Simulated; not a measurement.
Computed results, one entry a study.

```cif
data_tazns2br2
_symmetry_space_group_name_H-M 'P 1'
_symmetry_Int_Tables_number 1
_cell_length_a 3.4489
_cell_length_b 3.4489
_cell_length_c 26.8978
_cell_angle_alpha 90.000
_cell_angle_beta 90.000
_cell_angle_gamma 120.000
_cell_volume 277.08
loop_
_atom_site_label
_atom_site_type_symbol
_atom_site_fract_x
_atom_site_fract_y
_atom_site_fract_z
_atom_site_occupancy
S1 S 0.66667 0.33333 0.33460 1
Ta2 Ta 0.00000 0.00000 0.38950 1
S3 S 0.33333 0.66667 0.44411 1
Br4 Br 0.66667 0.33333 0.54925 1
Zn5 Zn 0.00000 0.00000 0.60720 1
Br6 Br 0.33333 0.66667 0.66540 1
_calc_subject 'Stack of 1T-TaS2 under 1T-ZnBr2, unshifted in a perpendicular field'
_calc_method 'plane-wave DFT, PBEsol-D3(BJ), built-in PAW (and 3 further levels or steps)'
_calc_program 'unnamed code'
_calc_settings_of_one_run 'cutoff 420 eV, 18×18×1 k-mesh, smearing width 0.05 eV, 2 layers, stack of 1T-TaS2 under 1T-ZnBr2, unshifted, PAW set soft 2'
_calc_cost '11 runs, 7.4 min in all on 4 threads of Arm Neoverse V1, shared host (the runs of this entry)'
_calc_notes 'The program’s warnings: xc potential rough in thin density. There is no gap over 0.03 eV, with or without the field. The first relaxation ran with spin and lost its moment, and the later runs have none; other magnetic states were not tried. Spin-orbit coupling is left out, which matters for the bands of elements this heavy.'
_calc_gap_without_field 'none'
_calc_work_function_upper_face '4.93 eV'
_calc_step_between_the_vacuum_levels '-0.247 eV'
_calc_equivalent_conductor_thickness_atoms_held '9.75 Å'
_calc_equivalent_conductor_thickness_atoms_relaxed '10.00 Å'
```

[Logs are printed without paths, hosts, clocks, repeated set-up lines and the standing remarks that a program may print on its own settings, such as how far it seeks lower states.]

[Hosts, paths, dates, database ids (printed as entryN), source tags and the programs' standing remarks are cut or masked in the printed files.]

[Maps of the electrostatic potential energy from the program leave out the sawtooth potential of an applied field or a dipole correction, so their vacuum need not be flat; planar profiles and work functions include it.]
